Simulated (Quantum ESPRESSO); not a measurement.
```json
{"subject": "Li3TeBr (Pm-3m): phonons by linear response", "lattice_ang": [[5.0718, 0.0, 0.0], [0.0, 5.0718, 0.0], [0.0, 0.0, 5.0718]], "atoms": [["Br", 0.0, 0.0, 0.0], ["Te", 0.5, 0.5, 0.5], ["Li", 0.5, 0.5, 0.0], ["Li", 0.5, 0.0, 0.5], ["Li", 0.0, 0.5, 0.5]], "method": "DFT LDA, scalar-relativistic, plane waves, PseudoDojo norm-conserving pseudopotentials", "program": "Quantum ESPRESSO 7.5", "settings_of_one_run": "cutoff 82 Ry, 4×4×4 k-mesh, fixed occupations, response threshold 1.00e-18, field response on, 2×2×2 q-mesh", "notes": "The structure was built from a prototype and need not be the compound’s stable phase. The most unstable solved mode lies at q = (-0.5, -0.5, -0.5), on the zone boundary, so the distortion that it points to doubles the cell. These are harmonic frequencies at zero temperature: anharmonic shifts and linewidths and thermal expansion are left out. Spin-orbit coupling is left out, which can matter for the heavy elements here.", "results": {"space_group_after_relaxation": "Pm-3m", "volume_per_atom": "26.1 Å³", "gap_on_the_k_mesh": "3.06 eV", "highest_optical_zone_centre_mode_no_lo_to_term": "527.9 cm⁻¹", "lowest_optical_zone_centre_mode": "-168.8 cm⁻¹", "highest_mode_moved_by_the_lo_to_term": "552.5 cm⁻¹", "mean_high_frequency_dielectric_constant": "3.82", "largest_born_charge_in_size_third_of_the_trace": "1.64 e", "q_mesh": "2×2×2", "lowest_mode_on_the_q_mesh_acoustic_ones_at_the_zone_centre_apart": "-194.2 cm⁻¹", "imaginary_modes_on_the_q_mesh": "yes"}}
```

Wall times in the study that this comes from, which may hold more runs than are used here (LDA, Li3TeBr, 5 atoms, k-mesh 4×4×4), on shared hosts:

| program | run | cutoff | q-mesh | hardware | runs | wall time |
| --- | --- | --- | --- | --- | --- | --- |
| Quantum ESPRESSO's pw.x | SCF | 82 Ry | – | 4 MPI ranks of Arm Neoverse V1 | 2 | 11 to 13 s each |
| Quantum ESPRESSO's pw.x | cell relaxation | 98 Ry | – | 4 MPI ranks of Arm Neoverse V1 | 1 | 3.2 min |
| Quantum ESPRESSO's ph.x | phonons by linear response | 82 Ry | 2×2×2 | 4 MPI ranks of Arm Neoverse V1 | 1 | 35 min |
| Quantum ESPRESSO's q2r.x | real-space force constants | 82 Ry | 2×2×2 | 1 thread of Arm Neoverse V1 | 1 | 0.47 s |
| Quantum ESPRESSO's matdyn.x | phonon dispersion | 82 Ry | 2×2×2 | 1 thread of Arm Neoverse V1 | 2 | 0.62 to 0.66 s each |
| Quantum ESPRESSO's matdyn.x | phonon density of states | 82 Ry | 2×2×2 | 1 thread of Arm Neoverse V1 | 1 | 9.3 s |
| Quantum ESPRESSO's dynmat.x | zone-centre modes, IR and Raman | 82 Ry | – | 1 thread of Arm Neoverse V1 | 3 | 0.44 to 0.45 s each |
| Quantum ESPRESSO's dynmat.x | zone-centre modes, IR and Raman (altered settings) | 82 Ry | – | 1 thread of Arm Neoverse V1 | 1 | 0.45 s |

Each time is that of one step. Some steps read the files of earlier runs, which need not all be listed here.

[Host names and launcher messages were left out of these logs when they were recorded.]

[Logs are printed without paths, hosts, clocks, repeated set-up lines and the standing remarks that a program may print on its own settings, such as how far it seeks lower states.]

[Hosts, paths, dates, database ids (printed as entryN), source tags and the programs' standing remarks are cut or masked in the printed files.]
